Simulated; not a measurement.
# Li6BiSb (built on the sites of a database entry of Li3Sb): the cell at rest

Aim: bring Li6BiSb (built on the sites of a database entry of Li3Sb) to small forces and stress, as phonons need.

Calculated with an electronic-structure code; DFT PBEsol, scalar-relativistic, plane waves, norm-conserving pseudopotentials.

This is a report of a sequence of runs, with most program output left out.

The structure was built from a prototype and need not be the compound's stable phase.

**1. Set-up**

Symmetry: P-6m2, No. 187, hexagonal system. Conventional cell: a = 4.739 Å, b = 4.739 Å, c = 8.377 Å, α = 90.00°, β = 90.00°, γ = 120.00°. Nearest to Li lie 3 Sb at 2.74 Å and 6 Li at 3.07 Å. Nearest to Li lie 3 Bi at 2.74 Å and 6 Li at 3.07 Å. Nearest to Li lie 1 Sb at 2.79 Å and 7 Li at 2.80 to 3.07 Å and 3 Bi at 3.07 Å. Li has 1 Bi at 2.79 Å and 7 Li at 2.80 to 3.07 Å and 3 Sb at 3.07 Å nearest. Sb has 11 Li at 2.74 to 3.07 Å nearest. Nearest to Bi lie 11 Li at 2.74 to 3.07 Å. Farther neighbours are not listed.

**2. Probe on a coarse mesh**

A quick single point on a coarse mesh tells whether the cell has a gap and how far it is from rest, which sets the k mesh and smearing that follow.

Contents of input.yaml:

```yaml
crystal:
  lattice:
    - [4.7394, 0.0, 0.0]
    - [-2.3697, 4.10444, 0.0]
    - [0.0, 0.0, 8.37687]
  atoms:
    - { symbol: Li, position: [0.0, 0.0, 0.25] }
    - { symbol: Li, position: [0.0, 0.0, 0.75] }
    - { symbol: Li, position: [0.3333333333, 0.6666666667, 0.583] }
    - { symbol: Li, position: [0.6666666667, 0.3333333333, 0.083] }
    - { symbol: Li, position: [0.3333333333, 0.6666666667, 0.917] }
    - { symbol: Li, position: [0.6666666667, 0.3333333333, 0.417] }
    - { symbol: Sb, position: [0.3333333333, 0.6666666667, 0.25] }
    - { symbol: Bi, position: [0.6666666667, 0.3333333333, 0.75] }
kpoints:
  mp_grid: { grid: [6, 6, 2] }
hamiltonian:
  xc: pbesol
  pseudopotentials: { kind: nc }
scf:
  occupations: { method: gaussian, width: 0.1 }
output:
  forces: true
  stress: true
  eigenvalues: true
```

Run with:

```bash
$ dft run input.yaml --threads 8 --pin off --max-ram 14336MiB --backend cpu --events-out ev --progress --plain --runs-dir out
```

The job ended after 3.3 s (8 threads of Intel Xeon Platinum 8375C at 2.90GHz (Ice Lake), shared host; peak memory 1.3 GiB).

A gap read on the k-mesh alone can miss the band edges.

This step gave:

| Item | Value |
| --- | --- |
| pressure | -0.5605 GPa |
| volume per atom | 20.37 Å³ |
| gap on the k-mesh | 0.3588 eV |
| direct gap on mesh | 1.219 eV |

The coarse mesh shows a gap of 0.36 eV and a pressure of -0.6 GPa.

**3. Bringing the structure to rest**

Harmonic phonons are second derivatives at a point where the forces vanish, and they are wanted at zero stress, so atoms and cell are relaxed first.

input.yaml, as its differences from that of step 2:

```diff
@@ -15,3 +15,3 @@
 kpoints:
-  mp_grid: { grid: [6, 6, 2] }
+  mp_grid: { grid: [9, 9, 4] }
 hamiltonian:
@@ -20,3 +20,3 @@
 scf:
-  occupations: { method: gaussian, width: 0.1 }
+  occupations: { method: gaussian, width: 0.02 }
 output:
@@ -25 +25,10 @@
   eigenvalues: true
+  write_density: true
+  write_potential: true
+  elf: true
+  volumetric_format: npy
+relax:
+  adjacent_minimum: "off"
+  f_tol: 0.005
+  max_steps: 80
+  cell: { stress_tol: 0.05 }
```

Run time: 32 s. Hardware: 8 threads; peak memory 1.6 GiB; 4.2 min of CPU time.

The steps of the relaxation:

```csv
step,energy less that of the first step (eV),largest force component (eV/Å),pressure (GPa),volume (Å³)
1,0.0000,0.2377,-0.58,162.95
2,-0.0057,0.2807,0.12,158.55
3,-0.0237,0.0138,0.00,159.24
4,-0.0238,0.0013,0.00,159.24
5*,-0.0234,0.0013,-0.01,159.24
```

Relaxation steps marked * repeat the geometry before them on a plane-wave basis chosen anew for their cell, so energy and pressure can jump there.

Forces are held to the 12 operations that the run works with; a distortion that breaks them can't arise in this run.

```csv
"conventional cell, symmetrised",before,after,change
a (Å),4.739,4.693,-1.0 %
b (Å),4.739,4.693,-1.0 %
c (Å),8.377,8.348,-0.3 %
volume (Å³/atom),20.37,19.91,-2.3 %
```

The atoms that moved most (Å, as changes of fractional coordinates times the final cell):

```csv
atom,dx,dy,dz,length
Li4,0.000,0.000,0.061,0.061
Li6,0.000,0.000,-0.061,0.061
Li3,0.000,0.000,0.014,0.014
Li5,0.000,0.000,-0.014,0.014
```

This step gave:

| Item | Value |
| --- | --- |
| pressure | -0.009600 GPa |
| gap on the k-mesh | 0.3366 eV |
| volume per atom | 19.91 Å³ |
| direct gap on mesh | 1.277 eV |

Electrostatic potential energy in the ac plane at fractional y = 0.333, with atoms of Li and Bi within 0.2 Å of it. With pseudopotentials it is smooth inside the atoms' cores, unlike the true potential.

Ten even steps from '_' (-46 eV) to '@' (8 eV), each cell a mean:
```
@@@@@@@@@@@@@@@@@@@@@@@@@@@@
@@@@@@@@@@@@@@@@@@@@@@@@@@@@
@@@@@@@@@@@@@@@@%%##%%%%@@@@
@@@@@@@@@@@@@@##==--==**%%@@
@@@@@@@@@@@@##--______::##@@
@@@@@@@@@@@@##..______..**%%
@@@@@@@@@@@@##::______..**@@
@@@@@@@@@@@@%%++::__..==##@@
@@@@@@@@@@@@@@%%##****%%@@@@
@@@@@@@@@@@@@@@@@@%%@@@@@@@@
@@@@@@@@@@@@@@@@@@@@@@@@@@@@
@@@@@@@@@@@@@@@@@@%%%%@@@@@@
@@@@@@@@@@@@@@%%##**##%%@@@@
@@@@@@@@@@@@@@%%++--==##@@@@
@@@@@@@@@@@@@@%%++--++##@@@@
@@@@@@@@@@@@@@%%######%%@@@@
@@@@@@@@@@@@@@@@@@%%@@@@@@@@
@@@@@@@@@@@@@@@@@@@@@@@@@@@@
@@@@@@@@@@@@@@@@@@@@@@@@@@@@
@@@@@@@@@@@@@@@@%%%%%%@@@@@@
@@@@@@@@@@@@@@%%**++**%%@@@@
@@@@@@@@@@@@@@%%++::==##@@@@
@@@@@@@@@@@@@@%%**==++%%@@@@
@@@@@@@@@@@@@@@@%%##%%@@@@@@
```
Columns run along a (4.7 Å; values clipped at the 3rd and 97th percentile), rows up along c (8.3 Å). Atoms in or near the plane, at fractional coordinates: Li at (0.67, 0.09), Li at (0.67, 0.41), Bi at (0.67, 0.75).

Valence density in the ac plane at fractional y = 0.333, with atoms of Li and Bi within 0.2 Å of it. It is the smooth field of the valence electrons, not physical close to the nuclei.

Ten steps, logarithmic in the rise over the least value, from '_' (0 e/Å³) to '@' (12 e/Å³), each cell a mean:
```
________________......______
______________............__
__________....::------::....
__________..::--++**++==::..
..______..::--++##%%%%**--::
..______..::--**##++####==::
..______..::--**%%##%%##==::
..______....::==**####++--::
__________....::--====--::..
____________....::::::....__
______________..........____
____________________________
________________--++--______
______________..**@@##::____
______________..**@@##::____
..........______::--::______
............______________..
..::::::....______________..
....::......______________..
............______..________
__......________==##++..____
______________..##@@%%::____
________________++##++..____
________________......______
```
Columns run along a (4.7 Å), rows up along c (8.3 Å). Atoms in or near the plane, at fractional coordinates: Li at (0.67, 0.09), Li at (0.67, 0.41), Bi at (0.67, 0.75).

ELF in the ac plane at fractional y = 0.333, with atoms of Li and Bi within 0.2 Å of it. It is the smooth field of the valence electrons, not physical close to the nuclei.

Values in units of 1e-1, 24 rows by 14 columns, each cell a mean:
```
1.9 1.2 1.0 1.1 1.8 2.7 3.8 4.2 3.6 3.2 3.4 4.1 4.0 3.1
3.2 1.7 1.1 1.4 2.8 4.6 5.6 6.0 6.0 5.9 5.9 6.0 5.8 4.9
4.7 2.7 1.7 2.3 4.3 5.7 6.0 5.3 4.7 4.5 4.6 5.2 5.8 5.9
5.5 3.6 2.3 3.1 5.2 6.0 5.3 4.0 3.9 4.1 3.9 3.9 4.9 6.0
5.8 4.0 2.6 3.5 5.5 5.8 4.5 3.9 4.0 2.6 3.6 4.1 4.1 5.6
5.8 4.0 2.7 3.6 5.6 5.7 4.1 4.3 2.2 0.2 1.3 4.2 3.9 5.4
5.8 4.0 2.7 3.5 5.6 5.7 4.3 4.1 3.1 1.1 2.4 4.2 4.0 5.4
5.7 3.8 2.5 3.3 5.4 6.0 4.9 3.8 4.2 4.3 4.3 3.8 4.5 5.8
5.2 3.1 2.0 2.7 4.8 6.0 5.8 4.7 4.0 3.9 3.9 4.6 5.5 6.1
3.9 2.1 1.3 1.7 3.4 5.2 5.9 5.9 5.6 5.5 5.6 5.9 6.0 5.5
2.4 1.4 1.0 1.2 2.1 3.5 4.7 5.4 5.2 5.0 5.2 5.4 4.9 3.9
1.6 1.3 1.2 1.3 1.5 2.0 2.3 1.8 1.1 0.8 0.9 1.7 2.3 2.1
2.1 2.6 2.8 2.6 2.2 1.7 0.8 0.3 3.0 6.3 4.2 0.5 0.6 1.5
3.8 4.6 4.9 4.8 4.0 2.7 0.8 1.1 8.4 9.9 9.6 2.3 0.5 2.2
5.6 6.2 6.5 6.3 5.8 4.4 1.6 0.8 7.5 9.6 8.9 1.8 0.9 3.8
6.6 7.0 7.1 7.0 6.7 5.8 3.3 0.4 1.7 4.4 2.5 0.4 2.3 5.4
7.0 7.1 7.1 7.1 7.0 6.5 5.0 2.1 0.7 0.3 0.5 1.7 4.3 6.2
6.9 7.0 6.9 7.0 7.0 6.6 5.4 3.3 1.7 1.1 1.4 2.9 4.9 6.4
7.0 7.0 7.0 7.1 7.0 6.5 5.2 2.8 1.2 0.7 0.9 2.4 4.6 6.3
6.8 7.1 7.1 7.1 6.9 6.2 4.3 1.0 0.3 0.7 0.3 0.8 3.3 5.9
6.2 6.7 6.8 6.7 6.3 5.1 2.1 0.4 5.4 9.0 7.0 0.9 1.3 4.5
4.6 5.4 5.7 5.5 4.9 3.4 1.0 1.2 8.7 9.8 9.8 2.5 0.6 2.8
2.8 3.4 3.7 3.5 2.9 2.0 0.7 0.5 6.0 9.0 7.5 1.2 0.5 1.7
1.7 1.7 1.8 1.7 1.7 1.7 1.4 0.6 0.6 1.5 0.8 0.5 1.2 1.6
```
Columns run along a (4.7 Å), rows up along c (8.3 Å). Atoms in or near the plane, at fractional coordinates: Li at (0.67, 0.09), Li at (0.67, 0.41), Bi at (0.67, 0.75).

In this step the volume went from 20.37 to 19.91 Å³/atom.

**4. Tight relaxation**

Phonons need a cell at rest on their own settings, so the relaxation is repeated with tight tolerances on forces and stress, using the mesh and the filling of the phonon run that follows.

Contents of input.yaml:

```yaml
crystal:
  lattice:
    - [4.6933008476, 0.0, 0.0]
    - [-2.3466504238, 4.0645177617, 0.0]
    - [0.0, 0.0, 8.3478274811]
  atoms:
    - { symbol: Li, position: [0.0, 0.0, 0.25] }
    - { symbol: Li, position: [0.0, 0.0, 0.75] }
    - { symbol: Li, position: [0.3333333333, 0.6666666667, 0.5847270056] }
    - { symbol: Li, position: [0.6666666667, 0.3333333333, 0.0903069438] }
    - { symbol: Li, position: [0.3333333333, 0.6666666667, 0.9152729944] }
    - { symbol: Li, position: [0.6666666667, 0.3333333333, 0.4096930562] }
    - { symbol: Sb, position: [0.3333333333, 0.6666666667, 0.25] }
    - { symbol: Bi, position: [0.6666666667, 0.3333333333, 0.75] }
kpoints:
  mp_grid: { grid: [9, 9, 4] }
hamiltonian:
  xc: pbesol
  pseudopotentials: { kind: nc }
scf:
  occupations: { method: fixed }
output:
  forces: true
  stress: true
  eigenvalues: true
relax:
  adjacent_minimum: "off"
  f_tol: 0.001
  max_steps: 60
  cell: { stress_tol: 0.01 }
```

Run time: 18 s. Hardware: 8 threads; peak memory 1.6 GiB; 2.3 min of CPU time.

Little changed from the start: no atom moved by 0.005 Å and no cell edge by 0.1 %.

Numbers from this step:

```yaml
pressure: 0.001923 GPa
gap_on_the_k_mesh: 0.3367 eV
volume_per_atom: 19.90 Å³
direct_gap_on_mesh: 1.279 eV
```

The largest force component left is 0.94 meV/Å and the pressure is 0.002 GPa, within the tolerances set. The cell now holds 19.90 Å³/atom.

**5. What came out**

```yaml
space_group_after_relaxation_within_0p01_a: P-6m2
lattice_constant_a: 4.693 Å
lattice_constant_b: 4.693 Å
lattice_constant_c: 8.347 Å
volume_per_atom: 19.9 Å³
gap_on_the_k_mesh: 0.337 eV
```

**Reading.** The largest force component left is 0.94 meV/Å and the pressure is 0.002 GPa, within the tolerances set. The cell now holds 19.90 Å³/atom. The relaxation keeps the symmetry of its start, so it says nothing on stability against lower symmetry. Spin-orbit coupling is left out, which can matter for the heavy elements here. The starting cell was built on a prototype and not taken from a measurement, so the phase need not exist.

[Logs are printed without paths, hosts, clocks, repeated set-up lines and the standing remarks that a program may print on its own settings, such as how far it seeks lower states.]

[Hosts, paths, dates, database ids (printed as entryN), source tags and the programs' standing remarks are cut or masked in the printed files.]
